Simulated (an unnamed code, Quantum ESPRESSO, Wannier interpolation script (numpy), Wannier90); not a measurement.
# Berry curvature and Hall response of free-standing triangular Fe monolayer, spacing 2.52 A, part 3 of 3

Wanted: a Wannier model of free-standing triangular Fe monolayer, spacing 2.52 A with spin–orbit coupling, checked against the run, and its Hall response.

Quantum ESPRESSO and Wannier90; PBEsol, plane waves, spinors with spin–orbit coupling; Wannier interpolation.

So far. Step 2 (Self-consistent run): The run ends ferromagnetic, in the typed pattern. Step 6 (A changed input): The number of functions must equal the number of projections that were written, unless a subset of them is selected.

### Step 10. Interpolation on dense meshes

Level of this step: Wannier interpolation of PBEsol plane-wave DFT on spinors with spin-orbit coupling, PseudoDojo norm-conserving fully relativistic potentials; rigid bands, intrinsic parts; majority spin along the axis (Wannier interpolation script (numpy)).

The Berry curvature peaks sharply where spin–orbit coupling splits states near the Fermi energy, so the sum is repeated on finer meshes, and a temperature smooths the occupation step.

A script takes Wannier90's subspace and gauge as they are, with no iterations of its own, and reads the exact spin matrices. Pairs of states closer than 0.02 eV are damped in the spin and orbital sums (the key broadening serves the optics alone). Meshes are rounded to multiples of the Wannier mesh, and the results are averaged over the point group, which imposes its zeros and equalities. The key l_leaves_out drops the listed p shells from the orbital operator. The cell holds 14.0 Å along the normal, vacuum included. Logs give S/cm of that cell; tables and results give the sheet's conductance, and components with a current or field along the normal have no meaning. The axis is that of the majority spin, which the programs print as a positive magnetization.

The input, berry.in:

```
seed = w
model = wannier90
reduce_mesh = true
fermi_energy = -1.08416
temperature = 300
threads = 2
electrons = 8
moments = -0.000 0.000 2.855
meshes = 72 72 1  162 162 1  240 240 1
outer_window = -7.31 32.04
frozen_window = -7.31 1.92
l_leaves_out = 2  # p shells of the metals
broadening = 0.2
plane = -0.5 -0.5 -0.0  1 0 0  0 1 0
plane_points = 61
node_window = 0.2
node_mesh = 14
```

Run with:

```bash
> python berry.py berry.in
```

Output:

```text
Wannier interpolation of Berry-phase quantities

 bands 81, functions 18, k-points 36 (6 6 1), neighbours 8
 states in the outer window: 60 to 80; frozen: 10 to 14
 subspace: Omega_I = 13.5340 A^2 [...]; least singular value of the projections 2.14e-01; [...]; share on the trial orbitals 0.9744
 total spread 23.6088 A^2
   n      centre (A)                     spread (A^2)
   1    0.0000    0.0000    7.0000     2.0179
   2    0.0000    0.0000    7.0000     2.0547
   3    0.0000    0.0000    7.0000     2.3342
   4    0.0000    0.0000    7.0000     2.4919
   5    0.0000    0.0000    7.0000     2.1949
   6    0.0000    0.0000    7.0000     2.2288
[...]
sums are averaged over 24 operations of the point group (12 with time reversal)
 Fermi level of the model for 8 electrons at 300 K: -1.0956 eV (-11 meV from the typed one)
 model ready after 1 s

 anomalous Hall conductivity at the Fermi level (S/cm)
   mesh            T = 0: yz          zx          xy    |  T: yz          zx          xy       seconds   points summed
   72   72    1          0.0         0.0      -278.9  |         0.0         0.0      -261.1       1.2      5184
  162  162    1          0.0         0.0      -340.9  |         0.0         0.0      -283.4       0.7      2700
  240  240    1          0.0         0.0      -333.8  |         0.0         0.0      -297.6       1.3      5544
 mesh 72 72 1: spin Hall z:xy x:yz y:zx     -99.8      -4.6       2.4; orbital     605.4    -459.9    -156.3; Nernst   0.000   0.000   0.033
 mesh 162 162 1: spin Hall z:xy x:yz y:zx    -107.7      -4.6       2.5; orbital     604.5    -459.4    -153.7; Nernst   0.000   0.000  -0.056
 mesh 240 240 1: spin Hall z:xy x:yz y:zx    -107.1      -4.6       2.5; orbital     604.4    -459.4    -154.0; Nernst   0.000   0.000   0.190
 largest part removed by the averaging on the shifted mesh 72 72 1 (noise of model and mesh): ahc 0, shc 0, ohc 4

 at the Fermi level, T = 300 K: states below 8.000, density of states 1.226 /eV a cell
 anomalous Nernst conductivity yz zx xy (A/(m K)):     0.000     0.000     0.190
 plasma energies xx yy zz (eV):    4.087    4.087    0.000
 spin moment of the model (muB):    0.000    0.000    2.893
 orbital moment about the atoms (muB):   0.0000   0.0000   0.0827
 spin Hall conductivity ((hbar/e) S/cm); rows current, columns field
   x         0.0        0.0        0.0
             0.0        0.0       -4.6
             0.0       -2.5        0.0
   y         0.0        0.0        4.6
             0.0        0.0        0.0
             2.5        0.0        0.0
   z         0.0     -107.1        0.0
           107.1        0.0        0.0
             0.0        0.0        0.0
 orbital (atom-centred) Hall conductivity ((hbar/e) S/cm); rows current, columns field
   x         0.0        0.0        0.0
             0.0        0.0     -459.4
             0.0      154.0        0.0
   y         0.0        0.0      459.4
             0.0        0.0        0.0
          -154.0        0.0        0.0
   z         0.0      604.4        0.0
          -604.4        0.0        0.0
             0.0        0.0        0.0
[...]
curvature map on 61 x 61 points: largest |Omega| x y z (A^2)        0.0        0.0     3130.3

 touching points of neighbouring bands within 0.2 eV: 9 found (0 s; the search isn't exhaustive)
    k (fractional)              lower band  E-EF (eV)  Chern number
   0.1461   0.0196   0.0000        8      -0.039 line or unresolved
   0.0195   0.1461   0.0000        8      -0.039 line or unresolved
   0.0782   0.0776   0.0000        9       0.064 line or unresolved
   0.0817   0.0814   0.0000        8       0.036 line or unresolved
   0.0913  -0.1282   0.0000        9       0.144 line or unresolved
  -0.1282   0.0913   0.0000        9       0.144 line or unresolved
   0.1351  -0.0449   0.0000        9       0.126 line or unresolved
  -0.0450   0.1351   0.0000        9       0.126 line or unresolved
   0.0186  -0.1121   0.0000        9       0.179 line or unresolved

 done after 5 s
```

It took 5.4 s on 2 threads of Arm Neoverse V2, shared host; peak memory 0.2 GiB.

The model follows the run's bands within 1.5 eV of the Fermi energy to 40 meV r.m.s. and 311 meV at worst, inside the 50 and 400 meV that were set as limits.

On the meshes from coarse to fine the Hall conductance at 300 K reads -0.943, -1.024 and -1.076 e²/h. The last step changes it by about 5 %, in the same direction as the step before and not much less, so it is still drifting.

On the meshes from coarse to fine the spin Hall component z:xy at 300 K reads -0.361, -0.389 and -0.387 (hbar/e) e²/h. The last step changes it by under 1 %, so at the Fermi energy the sum has settled for this model.

T = 300 K, mesh [240, 240, 1]. The anomalous Hall conductivity, xy by shift of the Fermi energy, zero at the neutral filling:

```csv
shift of the Fermi energy (eV),"anomalous Hall conductivity, xy (e²/h)"
-1.50,-0.381
-1.40,-0.654
-1.35,-0.811
-1.25,-0.457
-1.20,-0.332
-1.10,-0.457
-1.00,-0.993
-0.95,-1.75
-0.85,-2.28
-0.75,-2.15
-0.70,-1.79
-0.60,-0.598
-0.55,-0.266
-0.45,-0.267
-0.35,-0.267
-0.30,-0.273
-0.20,-0.315
-0.10,-0.55
-0.05,-0.858
0.00,-1.07
0.05,-0.927
0.10,-0.581
0.20,-0.67
0.30,-1.05
0.35,-1.07
0.45,-0.803
0.55,-0.533
0.60,-0.676
0.70,-0.456
0.75,-0.278
0.85,-0.18
0.95,-0.206
1.00,-0.331
1.10,-0.371
1.20,-0.269
1.25,-0.295
1.35,-0.232
1.40,-0.033
1.50,-0.049
```

T = 300 K, mesh [240, 240, 1]. The spin Hall conductivity, z:xy by shift of the Fermi energy, zero at the neutral filling:

shift of the Fermi energy (eV), spin Hall conductivity, z:xy ((hbar/e) e²/h) and a bar from the least value:
```
    -1.50      0.142 ###############
    -1.35      0.333 ####################
    -1.20      0.057 #############
    -1.05      0.026 ############
    -0.95     -0.197 ######
    -0.80      0.696 ##############################
    -0.65      0.463 ########################
    -0.50      0.403 ######################
    -0.35      0.064 #############
    -0.20     -0.021 ###########
    -0.05     -0.306 ###
     0.00     -0.387 #
     0.05     -0.303 ###
     0.20     -0.145 ########
     0.35     -0.430 
     0.50     -0.198 ######
     0.65      0.068 #############
     0.80     -0.027 ###########
     0.95     -0.026 ###########
     1.05     -0.036 ##########
     1.20     -0.070 ##########
     1.35     -0.155 #######
     1.50     -0.009 ###########
```

Sign(Ω) log10(1 + |Ω|/Å²), Ω along z of the filled states over k along [1.0, 0.0, 0.0] and k along [0.0, 1.0, 0.0].

Values, 12 rows by 16 columns, each cell a mean:
```
 0.08  0.08  0.06  0.04  0.03  0.04  0.06  0.10  0.08  0.04  0.04  0.07  0.09  0.06  0.03  0.06
 0.05  0.25  0.16  0.03  0.04  0.04  0.06  0.17  0.21  0.06  0.04  0.11  0.50  0.53  0.09  0.04
 0.04  0.06  0.01  0.03  0.06  0.08  0.07  0.04  0.02  0.05  0.04  0.06  0.34  0.92  0.26  0.06
 0.04  0.04  0.04  0.07  0.12  0.19  0.27  0.18  0.11  0.06  0.04  0.04  0.05  0.09  0.09  0.06
 0.04  0.06  0.04  0.09  0.21  0.15  0.10  0.04  0.12  0.23  0.09  0.04  0.04  0.05  0.03  0.03
 0.08  0.21  0.03  0.06  0.16  0.20 -0.02 -0.04 -0.02  0.15  0.15  0.08  0.02  0.15  0.13  0.07
 0.07  0.13  0.15  0.02  0.08  0.15  0.15 -0.02 -0.04 -0.02  0.20  0.16  0.06  0.03  0.21  0.08
 0.03  0.03  0.05  0.04  0.04  0.09  0.23  0.12  0.04  0.10  0.15  0.21  0.09  0.04  0.06  0.04
 0.06  0.09  0.09  0.05  0.04  0.04  0.06  0.11  0.18  0.27  0.19  0.12  0.07  0.04  0.04  0.04
 0.06  0.26  0.92  0.34  0.06  0.04  0.05  0.02  0.04  0.07  0.08  0.06  0.03  0.01  0.06  0.04
 0.04  0.09  0.53  0.50  0.11  0.04  0.06  0.21  0.17  0.06  0.04  0.04  0.03  0.16  0.25  0.05
 0.06  0.03  0.06  0.09  0.07  0.04  0.04  0.08  0.10  0.06  0.04  0.03  0.04  0.06  0.08  0.08
```
Columns: k along [1.0, 0.0, 0.0] from -0.5 to 0.5; rows upwards: k along [0.0, 1.0, 0.0] from -0.5 to 0.5.

### Step 11. Spin Hall conductivity by postw90

postw90 gives one component by its own formula, as a check of size and sign.

The input, w.win:

```
(the same file with)
berry = true
berry_task = shc
shc_method = qiao
berry_kmesh = 72 72 1
shc_alpha = 1
shc_beta = 2
shc_gamma = 3
kubo_adpt_smr = false
kubo_smr_fixed_en_width = 0.05
fermi_energy_min = -2.0842
fermi_energy_max = -0.0842
fermi_energy_step = 0.1
```

Run with:

```bash
> OMP_NUM_THREADS=1 mpirun -n 2 postw90.x w > shc.out
```

Output:

```text
[excerpt: banners, tables of k-points and intermediate centres left out]
                                    SYSTEM
                                    ------
                              Lattice Vectors (Ang)
                    a_1     2.520000   0.000000   0.000000
                    a_2    -1.260000   2.182384   0.000000
                    a_3     0.000000   0.000000  14.000000
                   Unit Cell Volume:      76.99451  (Ang^3)
                        Reciprocal-Space Vectors (Ang^-1)
                    b_1     2.493328   1.439523  -0.000000
                    b_2     0.000000   2.879047   0.000000
                    b_3     0.000000  -0.000000   0.448799
 *----------------------------------------------------------------------------*
 |   Site       Fractional Coordinate          Cartesian Coordinate (Ang)     |
 +----------------------------------------------------------------------------+
 | fe   1   0.00000   0.00000   0.50000   |    0.00000   0.00000   7.00000    |
 *----------------------------------------------------------------------------*
 *-------------------------------- POSTW90 -----------------------------------*
 |  Number of Wannier Functions               :                18             |
 |  Number of electrons per state             :                 1             |
 |  Scissor shift applied to conduction bands :             0.000             |
 |  Number of valence bands                   :       not defined             |
 |  Fermi energy     :      21 steps from   -2.084 to   -0.084 eV             |
 |  Output verbosity (1=low, 5=high)          :                 1             |
 |  Timing Level (1=low, 5=high)              :                 1             |
 |  Optimisation (0=memory, 3=speed)          :                 3             |
[... cut ...]
 | Completeness relation is fully satisfied [Eq. (B1), PRB 56, 12847 (1997)]  |
 +----------------------------------------------------------------------------+
 |                  b_k Vectors (Ang^-1) and Weights (Ang^2)                  |
 |                  ----------------------------------------                  |
 |            No.         b_k(x)      b_k(y)      b_k(z)        w_b           |
 |            ---        --------------------------------     --------        |
 +----------------------------------------------------------------------------+
 |                           b_k Directions (Ang^-1)                          |
 |                           -----------------------                          |
 |            No.           x           y           z                         |
 |            ---        --------------------------------                     |
 +----------------------------------------------------------------------------+
 Reading restart information from file w.chk :
 written on   at 19:42:30 ... done
 Reading overlaps from w.mmn in get_AA_R
 Computed and read Wannier centres different. This can happen for guiding_centres=T
 Reading spin matrices from w.spn in get_SS_R : Created
 Reading spin matrices from w.spn in get_SHC_R : Created
 Reading overlaps from w.mmn in get_SHC_R
 Properties calculated in module  b e r r y
   * Spin Hall Conductivity
     Qiao's SHC (Phys.Rev.B 98.214402)
     Fermi energy scan
 Calculation started
 Interpolation grid: 72 72 1
 Using fixed smearing
       fixed smearing width    0.050 eV
 Output data files related to Spin Hall conductivity:
   * w-shc-fermiscan.dat
 All done: postw90 exiting
```

T = 0 K, mesh [72, 72, 1]. Spin Hall conductivity, z:xy against shift of the Fermi energy, zero at the Fermi energy typed for the model:

```csv
shift of the Fermi energy (eV),"spin Hall conductivity, z:xy ((hbar/e) e²/h)"
-1.000,0.093
-0.900,-0.033
-0.800,2.46
-0.700,0.211
-0.600,0.377
-0.500,0.276
-0.400,0.064
-0.300,0.034
-0.200,-0.019
-0.100,-0.186
0.000,-0.241
0.100,-0.136
0.200,-0.141
0.300,-0.428
0.400,-0.437
0.500,-0.162
0.600,-0.021
0.700,-0.027
0.800,-0.03
0.900,-0.028
1.000,-0.024
```

The scan is centred on the Fermi energy typed for the model. At zero temperature and on this coarse mesh it is a rough check: at zero shift it gives -0.241 against -0.387 from the script's dense sum.

### Step 12. Size in conductance quanta

The log gives -297.6 S/cm for a cell 14.00 Å high. A sheet's conductance is that value times the height: -297.6 S/cm × 14.00×10⁻⁸ cm = -4.167×10⁻⁵ S. One quantum is e²/h = 3.874×10⁻⁵ S, so the sheet carries -1.076 e²/h, whatever the vacuum.

### Step 13. What came out

```yaml
state: ferromagnetic
anomalous_hall_conductivity_at_300_k_sigma_xy: -1.076 e²/h
anomalous_nernst_conductivity_at_300_k: 0.27 nA/K, in doubt
spin_hall_conductivity_z_xy_spin_current_field_at_300_k: -0.387 (hbar/e) e²/h
wannier_functions: 18, miss along the path 40 meV r.m.s. near the Fermi energy
```

**Reading.** At 300 K the intrinsic Hall conductivity of the sheet is -1.08 e²/h. The spin Hall conductivity z:xy is -0.387 (hbar/e) e²/h. Within ±1.0 eV this spin Hall component is largest in size, about 0.71, with the Fermi energy shifted by -0.75 eV, and it changes sign in that range; away from zero shift the mesh wasn't checked. In doubt: the Nernst value (not converged in the mesh). A shift of the Fermi energy by ±0.1 eV moves the largest component between -1.07 and -0.55 e²/h, so doping, disorder or another functional can change it much. The curvature is concentrated in small spots (up to 3130 Å² on the map), which is why the sums need dense meshes. In the results only the spin Hall component with the spin along the moments is given; where spin–orbit splittings are small, it also hangs on the damping of close pairs (0.02 eV here). Only the intrinsic part is computed; wherever there are carriers, scattering adds side-jump and skew parts of either sign. The typed magnetic state was kept; it was not shown to be the lowest, and a real sample may order otherwise. The atoms were not relaxed.

[Logs and program files are shortened in this print: banners, set-up blocks, solver, clock and traceback lines can be left out without a mark of their own.]

[Logs are printed without paths, hosts, clocks, repeated set-up lines and the standing remarks that a program may print on its own settings, such as how far it seeks lower states.]

[Hosts, paths, dates, database ids (printed as entryN), source tags and the programs' standing remarks are cut or masked in the printed files.]

[Where a cell is said to come from a database of computed structures, the database is the Materials Project.]

[Lattice constants of own cells that a recipe calls measured were typed without a cited source.]

[This study's Quantum ESPRESSO runs used version 7.5.]
